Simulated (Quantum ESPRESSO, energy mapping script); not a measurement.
## MnCl2 monolayer: energy mapping under PBE+U (4.6 eV), QE, GBRV

Aim: the exchange couplings of MnCl2 monolayer from the energies of a few collinear orders, and the ordering temperature that they give.

Main program and level: Quantum ESPRESSO 7.5; PBE with U = 4.6 eV on Mn d, ortho-atomic projectors; plane waves, U on orthogonalised atomic orbitals unless named otherwise, collinear spin, no spin–orbit coupling.

## 1. Starting point

The cell holds 3 atoms: 1 Mn and 2 Cl. Its edges and angles: a = 3.686 Å, b = 3.686 Å, c = 17.912 Å, α = 90.0°, β = 90.0°, γ = 120.0°. It derives from MnCl2. one layer cut from the bulk crystal, unrelaxed, 15 A of vacuum. Vacuum lies along c.

A Hubbard U penalises fractional filling of the shell. It raises the cost of virtual hops to the neighbours, so couplings that rest on such hops usually weaken. These runs use Quantum ESPRESSO.

## 2. A first run with parallel moments

One run in the crystal's own cell, under PBE with U = 3.4 eV on Mn d, ortho-atomic projectors, Quantum ESPRESSO with GBRV potentials, shows which elements keep a moment. Transition or f elements with 0.3 μB or more enter the spin model; moments induced on other atoms do not.

Input file pw.in:

```
&control
  calculation = 'scf'
  prefix = 'pw'
  outdir = './tmp/'
  pseudo_dir = './pseudo/'
  verbosity = 'low'
/
&system
  ibrav = 0
  nat = 3
  ntyp = 2
  ecutwfc = 45
  ecutrho = 360
  nbnd = 25
  occupations = 'smearing'
  smearing = 'fd'
  degauss = 0.00367493
  nspin = 2
  starting_magnetization(1) = 0.3000
/
&electrons
  conv_thr = 7.5e-09
  electron_maxstep = 120
  mixing_beta = 0.3
  mixing_mode = 'plain'
/
ATOMIC_SPECIES
  Mn 54.9380 Mn.upf
  Cl 35.4500 Cl.upf
CELL_PARAMETERS angstrom
  3.68600021 0.00000000 0.00000000
  -1.84300010 3.19216982 0.00000000
  0.00000000 0.00000000 17.91166700
ATOMIC_POSITIONS crystal
  Mn 0.00000000 0.00000000 0.50000000
  Cl 0.66666667 0.33333333 0.58127800
  Cl 0.33333333 0.66666667 0.41872200
K_POINTS automatic
  7 7 1 0 0 0
HUBBARD {ortho-atomic}
U Mn-3d 3.4
```

Started as:

```bash
OMP_NUM_THREADS=1 mpirun -n 4 pw.x -nk 4 -in pw.in > pw.out
```

What it wrote:

```text
Program PWSCF v.7.5 starts
[...]
unit-cell volume          =    1422.2435 (a.u.)^3
     number of atoms/cell      =            3
[...]
number of electrons       =        29.00
     number of Kohn-Sham states=           25
     kinetic-energy cutoff     =      45.0000  Ry
     charge density cutoff     =     360.0000  Ry
     scf convergence threshold =      7.5E-09
[...]
Exchange-correlation=  SLA  PW   PBX  PBC
[...]
Hubbard projectors: ortho-atomic
     Hubbard parameters of DFT+U (Dudarev formulation) in eV:
[...]
atomic species   magnetization
[...]
12 Sym. Ops., with inversion, found
[...]
number of k points=     8  Fermi-Dirac smearing, width (Ry)=  0.0037
[...]
Number of occupied Hubbard levels =    5.0000
     Atomic wfc used for Hubbard projectors are orthogonalized
[...]
iteration #  1     ecut=    45.00 Ry     beta= 0.30
[...]
Number of occupied Hubbard levels =    5.1164
[...]
total energy              =    -277.95515430 Ry
     estimated scf accuracy    <       0.20312894 Ry
     total magnetization       =     5.00 Bohr mag/cell
     absolute magnetization    =     5.00 Bohr mag/cell
     iteration #  2     ecut=    45.00 Ry     beta= 0.30
[...]
total energy              =    -277.98872481 Ry
     estimated scf accuracy    <       0.02384099 Ry
     total magnetization       =     5.00 Bohr mag/cell
     absolute magnetization    =     5.00 Bohr mag/cell
     iteration #  3     ecut=    45.00 Ry     beta= 0.30
[...]
total energy              =    -277.99538780 Ry
     estimated scf accuracy    <       0.00841942 Ry
     total magnetization       =     5.00 Bohr mag/cell
     absolute magnetization    =     5.00 Bohr mag/cell
[...]
total energy              =    -277.99729241 Ry
[...]
iteration # 10     ecut=    45.00 Ry     beta= 0.30
[...]
total energy              =    -277.99729257 Ry
     estimated scf accuracy    <       0.00000002 Ry
     total magnetization       =     5.00 Bohr mag/cell
     absolute magnetization    =     5.00 Bohr mag/cell
     iteration # 11     ecut=    45.00 Ry     beta= 0.30
[...]
Magnetic moment per site  (integrated on atomic sphere of radius R)
     atom   1 (R=0.289)  charge= 13.0605  magn=  4.5125
     atom   2 (R=0.289)  charge=  5.6967  magn=  0.0672
     atom   3 (R=0.289)  charge=  5.6967  magn=  0.0672
     End of self-consistent calculation
     =================== HUBBARD OCCUPATIONS ===================
     ------------------------ ATOM    1 ------------------------
     Tr[ns(  1)] (up, down, total) =   4.98805  0.23848  5.22652
     Atomic magnetic moment for atom   1 =   4.74957
     SPIN  1
     eigenvalues:
       0.997  0.997  0.998  0.998  0.998
     eigenvectors (columns):
       0.000  0.000 -0.000  0.000  1.000
       0.065 -0.804  0.484 -0.338  0.000
[...]
occupation matrix ns (before diag.):
[...]
SPIN  2
     eigenvalues:
[...]
eigenvectors (columns):
[...]
occupation matrix ns (before diag.):
[...]
0.000 -0.000 -0.035  0.045 -0.000
      -0.000 -0.035  0.000 -0.000  0.045
     Number of occupied Hubbard levels =    5.2265
 ------ SPIN UP ------------
          k = 0.0000 0.0000 0.0000 (  7255 PWs)   bands (ev):
   -84.2834 -53.0118 -53.0118 -53.0114 -17.9962 -17.4426  -8.1677  -7.8916
    -7.8916  -6.9362  -6.9362  -5.9655  -5.0740  -4.6929  -4.6929  -3.5880
    -3.5880   0.7356   2.3653   3.1983   3.3732   4.3026   5.3123   5.7358
     5.7358
          k = 0.0000 0.1650 0.0000 (  7279 PWs)   bands (ev):
[...]
6.0403
          k = 0.0000 0.3299 0.0000 (  7263 PWs)   bands (ev):
[...]
6.3111
[...]
------ SPIN DOWN ----------
[...]
k = 0.1429 0.5774 0.0000 (  7206 PWs)   bands (ev):
[...]
7.1070
          k = 0.2857 0.4949 0.0000 (  7240 PWs)   bands (ev):
[...]
-6.3662  -5.8117  -5.4474  -5.2434   0.8481   0.8886   1.0930   1.3420
     1.4529   3.7851   5.0189   5.0911   6.2444   6.5465   6.7164   6.8569
     7.2159
     the Fermi energy is    -0.9559 ev
!    total energy              =    -277.99729260 Ry
     estimated scf accuracy    <          1.3E-09 Ry
     smearing contrib. (-TS)   =      -0.00000000 Ry
     internal energy E=F+TS    =    -277.99729260 Ry
     The total energy is F=E-TS. E is the sum of the following terms:
     one-electron contribution =   -1022.19317811 Ry
     hartree contribution      =     511.31834350 Ry
     xc contribution           =     -45.63848505 Ry
     ewald contribution        =     278.48697573 Ry
     Hubbard energy            =       0.02905132 Ry
     total magnetization       =     5.00 Bohr mag/cell
     absolute magnetization    =     5.00 Bohr mag/cell
     convergence has been achieved in  11 iterations
=------------------------------------------------------------------------------=
   JOB DONE.
=------------------------------------------------------------------------------=
```

Wall time 31 s (4 MPI ranks of Arm Neoverse V1, shared host); peak memory 1.1 GiB.

Spin moment in the sphere by atom:

| atom | spin moment in the sphere (μB) |
| --- | --- |
| Mn1 | 4.51 |
| Cl2 | 0.07 |
| Cl3 | 0.07 |

The run ends ferromagnetic; Mn carries the moments.

## 3. Parallel start in cell A (6 atoms)

The parallel order is the zero of energy for this cell and mesh.

The potential files are GBRV's for PBE; pw.x takes the functional from them.

Input file pw.in:

```
&control
  calculation = 'scf'
  prefix = 'pw'
  outdir = './tmp/'
  pseudo_dir = './pseudo/'
  verbosity = 'low'
/
&system
  ibrav = 0
  nat = 6
  ntyp = 2
  ecutwfc = 45
  ecutrho = 360
  nbnd = 46
  occupations = 'smearing'
  smearing = 'fd'
  degauss = 0.00367493
  nspin = 2
  starting_magnetization(1) = 0.3000
/
&electrons
  conv_thr = 1.5e-08
  electron_maxstep = 120
  mixing_beta = 0.3
  mixing_mode = 'plain'
/
ATOMIC_SPECIES
  Mn 54.9380 Mn.upf
  Cl 35.4500 Cl.upf
CELL_PARAMETERS angstrom
  3.68600021 0.00000000 0.00000000
  -3.68600021 6.38433964 0.00000000
  0.00000000 0.00000000 17.91166700
ATOMIC_POSITIONS crystal
  Mn 0.00000000 0.00000000 0.50000000
  Mn 0.00000000 0.50000000 0.50000000
  Cl 0.66666667 0.16666667 0.58127800
  Cl 0.66666667 0.66666667 0.58127800
  Cl 0.33333333 0.33333333 0.41872200
  Cl 0.33333333 0.83333333 0.41872200
K_POINTS automatic
  8 4 1 0 0 0
HUBBARD {ortho-atomic}
U Mn-3d 4.6
```

What it wrote:

```text
[banner, memory and clock lines left out]
Program PWSCF v.7.5 starts
[...]
unit-cell volume          =    2844.4870 (a.u.)^3
     number of atoms/cell      =            6
[...]
number of electrons       =        58.00
     number of Kohn-Sham states=           46
     kinetic-energy cutoff     =      45.0000  Ry
     charge density cutoff     =     360.0000  Ry
     scf convergence threshold =      1.5E-08
[...]
Exchange-correlation=  SLA  PW   PBX  PBC
[...]
Hubbard projectors: ortho-atomic
     Hubbard parameters of DFT+U (Dudarev formulation) in eV:
[...]
atomic species   magnetization
[...]
4 Sym. Ops., with inversion, found
[...]
number of k points=    13  Fermi-Dirac smearing, width (Ry)=  0.0037
[...]
Number of occupied Hubbard levels =   10.0000
     Atomic wfc used for Hubbard projectors are orthogonalized
[...]
iteration #  1     ecut=    45.00 Ry     beta= 0.30
[...]
Number of occupied Hubbard levels =   10.2135
[...]
total energy              =    -555.89476522 Ry
     estimated scf accuracy    <       0.40540795 Ry
     total magnetization       =    10.00 Bohr mag/cell
     absolute magnetization    =    10.00 Bohr mag/cell
     iteration #  2     ecut=    45.00 Ry     beta= 0.30
[...]
total energy              =    -555.95686502 Ry
     estimated scf accuracy    <       0.05182539 Ry
     total magnetization       =    10.00 Bohr mag/cell
     absolute magnetization    =    10.00 Bohr mag/cell
     iteration #  3     ecut=    45.00 Ry     beta= 0.30
[...]
total energy              =    -555.97129971 Ry
     estimated scf accuracy    <       0.01715332 Ry
     total magnetization       =    10.00 Bohr mag/cell
     absolute magnetization    =    10.00 Bohr mag/cell
     iteration #  4     ecut=    45.00 Ry     beta= 0.30
[...]
total energy              =    -555.97469498 Ry
     estimated scf accuracy    <       0.00303002 Ry
     total magnetization       =    10.00 Bohr mag/cell
     absolute magnetization    =    10.00 Bohr mag/cell
     iteration #  5     ecut=    45.00 Ry     beta= 0.30
[...]
total energy              =    -555.97507495 Ry
     estimated scf accuracy    <       0.00025619 Ry
     total magnetization       =    10.00 Bohr mag/cell
     absolute magnetization    =    10.00 Bohr mag/cell
     iteration #  6     ecut=    45.00 Ry     beta= 0.30
[...]
total energy              =    -555.97516533 Ry
     estimated scf accuracy    <       0.00004175 Ry
     total magnetization       =    10.00 Bohr mag/cell
     absolute magnetization    =    10.00 Bohr mag/cell
     iteration #  7     ecut=    45.00 Ry     beta= 0.30
[...]
total energy              =    -555.97517763 Ry
     estimated scf accuracy    <       0.00000247 Ry
     total magnetization       =    10.00 Bohr mag/cell
     absolute magnetization    =    10.00 Bohr mag/cell
     iteration #  8     ecut=    45.00 Ry     beta= 0.30
[...]
total energy              =    -555.97517949 Ry
     estimated scf accuracy    <       0.00000191 Ry
     total magnetization       =    10.00 Bohr mag/cell
     absolute magnetization    =    10.00 Bohr mag/cell
     iteration #  9     ecut=    45.00 Ry     beta= 0.30
[...]
total energy              =    -555.97518050 Ry
     estimated scf accuracy    <       0.00000146 Ry
     total magnetization       =    10.00 Bohr mag/cell
     absolute magnetization    =    10.00 Bohr mag/cell
     iteration # 10     ecut=    45.00 Ry     beta= 0.30
[...]
total energy              =    -555.97518065 Ry
     estimated scf accuracy    <       0.00000016 Ry
     total magnetization       =    10.00 Bohr mag/cell
     absolute magnetization    =    10.00 Bohr mag/cell
     iteration # 11     ecut=    45.00 Ry     beta= 0.30
[...]
Magnetic moment per site  (integrated on atomic sphere of radius R)
     atom   1 (R=0.289)  charge= 13.0504  magn=  4.5390
     atom   2 (R=0.289)  charge= 13.0504  magn=  4.5390
     atom   3 (R=0.289)  charge=  5.7009  magn=  0.0545
     atom   4 (R=0.289)  charge=  5.7009  magn=  0.0545
     atom   5 (R=0.289)  charge=  5.7009  magn=  0.0545
     atom   6 (R=0.289)  charge=  5.7009  magn=  0.0545
     End of self-consistent calculation
     =================== HUBBARD OCCUPATIONS ===================
     ------------------------ ATOM    1 ------------------------
     Tr[ns(  1)] (up, down, total) =   4.98937  0.21166  5.20103
     Atomic magnetic moment for atom   1 =   4.77772
     SPIN  1
     eigenvalues:
       0.997  0.997  0.998  0.998  0.998
     eigenvectors (columns):
      -0.000  0.000  0.000 -0.000 -1.000
       0.000  0.815 -0.000  0.580 -0.000
       0.815 -0.000 -0.580 -0.000 -0.000
      -0.580  0.000 -0.815 -0.000 -0.000
      -0.000 -0.580 -0.000  0.815 -0.000
     occupation matrix ns (before diag.):
       0.998 -0.000  0.000  0.000  0.000
      -0.000  0.998 -0.000  0.000  0.001
       0.000 -0.000  0.998  0.001  0.000
       0.000  0.000  0.001  0.998 -0.000
[...]
SPIN  2
     eigenvalues:
[...]
eigenvectors (columns):
[...]
occupation matrix ns (before diag.):
[...]
------------------------ ATOM    2 ------------------------
     Tr[ns(  2)] (up, down, total) =   4.98937  0.21166  5.20103
     Atomic magnetic moment for atom   2 =   4.77772
     SPIN  1
     eigenvalues:
[...]
eigenvectors (columns):
[...]
occupation matrix ns (before diag.):
[...]
SPIN  2
     eigenvalues:
[...]
eigenvectors (columns):
[...]
occupation matrix ns (before diag.):
       0.016 -0.000 -0.000  0.000  0.000
      -0.000  0.058 -0.000  0.000 -0.032
      -0.000 -0.000  0.058 -0.032  0.000
       0.000  0.000 -0.032  0.040 -0.000
       0.000 -0.032  0.000 -0.000  0.040
     Number of occupied Hubbard levels =   10.4021
 ------ SPIN UP ------------
          k = 0.0000 0.0000 0.0000 ( 14503 PWs)   bands (ev):
   -84.4221 -84.4218 -53.1537 -53.1496 -53.1481 -53.1481 -53.1468 -53.1461
   -17.9881 -17.4293 -17.4004 -17.3562  -8.7047  -8.5684  -8.4636  -8.4636
    -8.3178  -8.0940  -7.6505  -7.6505  -7.4785  -7.4154  -7.0661  -6.5748
    -6.2835  -5.6523  -5.5833  -5.0634  -4.6844  -4.6844  -4.0235  -3.8639
    -3.7286  -3.7286   0.7159   1.7527   2.3478   3.0080   3.2056   3.3784
     4.3088   5.0679   5.2524   5.3193   5.7035   5.7035
          k = 0.0000 0.1443 0.0000 ( 14540 PWs)   bands (ev):
   -84.4220 -84.4219 -53.1529 -53.1494 -53.1489 -53.1483 -53.1467 -53.1462
   -17.9123 -17.5069 -17.4139 -17.3527  -8.5546  -8.4907  -8.4383  -8.4119
    -8.3047  -8.1527  -7.7687  -7.7142  -7.6739  -7.5238  -6.8022  -6.4105
    -6.3580  -5.4934  -5.3996  -5.0036  -4.9492  -4.7634  -4.1388  -4.1022
    -3.8673  -3.7863   1.1798   1.9343   2.8912   3.0762   3.4008   3.6108
     4.3708   4.8789   4.9518   5.2422   5.5078   5.5665
          k = 0.0000-0.2887 0.0000 ( 14538 PWs)   bands (ev):
[...]
4.2669   4.2669   4.7176   4.7176   5.3151   5.3151
          k = 0.1250 0.0722 0.0000 ( 14500 PWs)   bands (ev):
[...]
4.3708   5.0396   5.2422   5.4222   5.5078   5.6812
          k = 0.1250 0.2165 0.0000 ( 14551 PWs)   bands (ev):
[...]
4.3436   4.3956   4.7883   5.1973   5.2636   5.5227
          k = 0.2500 0.1443 0.0000 ( 14508 PWs)   bands (ev):
[...]
4.3471   4.7176   5.3151   5.5556   5.8355   5.9507
          k = 0.2500 0.2887 0.0000 ( 14516 PWs)   bands (ev):
[...]
4.7882   4.7882   5.2636   5.2636   5.6404   5.6405
          k = 0.2500 0.0000 0.0000 ( 14523 PWs)   bands (ev):
[...]
4.3436   4.6554   5.1973   5.5227   6.0256   6.0864
          k = 0.3750 0.2165 0.0000 ( 14474 PWs)   bands (ev):
[...]
5.0396   5.4222   5.5665   5.6812   5.8241   6.0599
          k = 0.3750-0.0722 0.0000 ( 14488 PWs)   bands (ev):
[...]
4.7882   5.2635   5.6389   5.6802   6.0255   6.0862
          k =-0.5000-0.2887 0.0000 ( 14496 PWs)   bands (ev):
[...]
k =-0.5000-0.1443 0.0000 ( 14434 PWs)   bands (ev):
[...]
k =-0.5000-0.5774 0.0000 ( 14478 PWs)   bands (ev):
[...]
------ SPIN DOWN ----------
          k = 0.0000 0.0000 0.0000 ( 14503 PWs)   bands (ev):
[...]
k = 0.0000 0.1443 0.0000 ( 14540 PWs)   bands (ev):
[...]
k = 0.0000-0.2887 0.0000 ( 14538 PWs)   bands (ev):
[...]
k = 0.1250 0.0722 0.0000 ( 14500 PWs)   bands (ev):
[...]
k = 0.1250 0.2165 0.0000 ( 14551 PWs)   bands (ev):
[...]
k = 0.2500 0.1443 0.0000 ( 14508 PWs)   bands (ev):
[...]
k = 0.2500 0.2887 0.0000 ( 14516 PWs)   bands (ev):
[...]
k = 0.2500 0.0000 0.0000 ( 14523 PWs)   bands (ev):
[...]
k = 0.3750 0.2165 0.0000 ( 14474 PWs)   bands (ev):
[...]
5.5732   5.8432   5.8959   6.3247   6.3357   6.4643
          k = 0.3750-0.0722 0.0000 ( 14488 PWs)   bands (ev):
[...]
5.4132   5.6251   6.1531   6.2485   6.4528   6.5415
          k =-0.5000-0.2887 0.0000 ( 14496 PWs)   bands (ev):
[...]
5.9048   5.9048   6.6730   6.6730   6.8833   6.8833
          k =-0.5000-0.1443 0.0000 ( 14434 PWs)   bands (ev):
[...]
5.8432   5.8432   6.3247   6.3247   6.4645   6.4646
          k =-0.5000-0.5774 0.0000 ( 14478 PWs)   bands (ev):
   -79.1606 -79.1606 -48.0097 -48.0097 -48.0066 -48.0066 -47.9954 -47.9954
   -17.2995 -17.2995 -17.1472 -17.1472  -7.0385  -7.0385  -6.6241  -6.6241
    -6.1473  -6.1473  -5.6143  -5.6143  -5.5134  -5.5134  -5.1298  -5.1298
     1.2520   1.2520   1.2553   1.2553   1.5247   1.5247   1.8046   1.8046
     1.8705   1.8705   3.7026   3.7026   4.8256   4.8256   4.8716   4.8716
     5.7457   5.7457   6.3767   6.3768   6.4947   6.6372
     the Fermi energy is    -1.2704 ev
!    total energy              =    -555.97518075 Ry
     estimated scf accuracy    <          5.0E-09 Ry
     smearing contrib. (-TS)   =       0.00000000 Ry
     internal energy E=F+TS    =    -555.97518075 Ry
     The total energy is F=E-TS. E is the sum of the following terms:
     one-electron contribution =   -2044.14031678 Ry
     hartree contribution      =    1022.40535788 Ry
     xc contribution           =     -91.28451720 Ry
     ewald contribution        =     556.97395147 Ry
     Hubbard energy            =       0.07034389 Ry
     total magnetization       =    10.00 Bohr mag/cell
     absolute magnetization    =    10.00 Bohr mag/cell
     convergence has been achieved in  11 iterations
```

Run time: 2.6 min. Hardware: 4 MPI ranks; peak memory 2.4 GiB; 10 min of CPU time.

Spin moment in the sphere by atom:

| atom | spin moment in the sphere (μB) |
| --- | --- |
| Mn1 | 4.54 |
| Mn2 | 4.54 |
| Cl3 | 0.05 |
| Cl4 | 0.05 |
| Cl5 | 0.05 |
| Cl6 | 0.05 |

The run ends ferromagnetic.

[end of part 1 of 2]

[Logs and program files are shortened in this print: banners, set-up blocks, solver, clock and traceback lines can be left out without a mark of their own.]

[Logs are printed without paths, hosts, clocks, repeated set-up lines and the standing remarks that a program may print on its own settings, such as how far it seeks lower states.]

[Hosts, paths, dates, database ids (printed as entryN), source tags and the programs' standing remarks are cut or masked in the printed files.]

[Where a cell is said to come from a database of computed structures, the database is the Materials Project.]
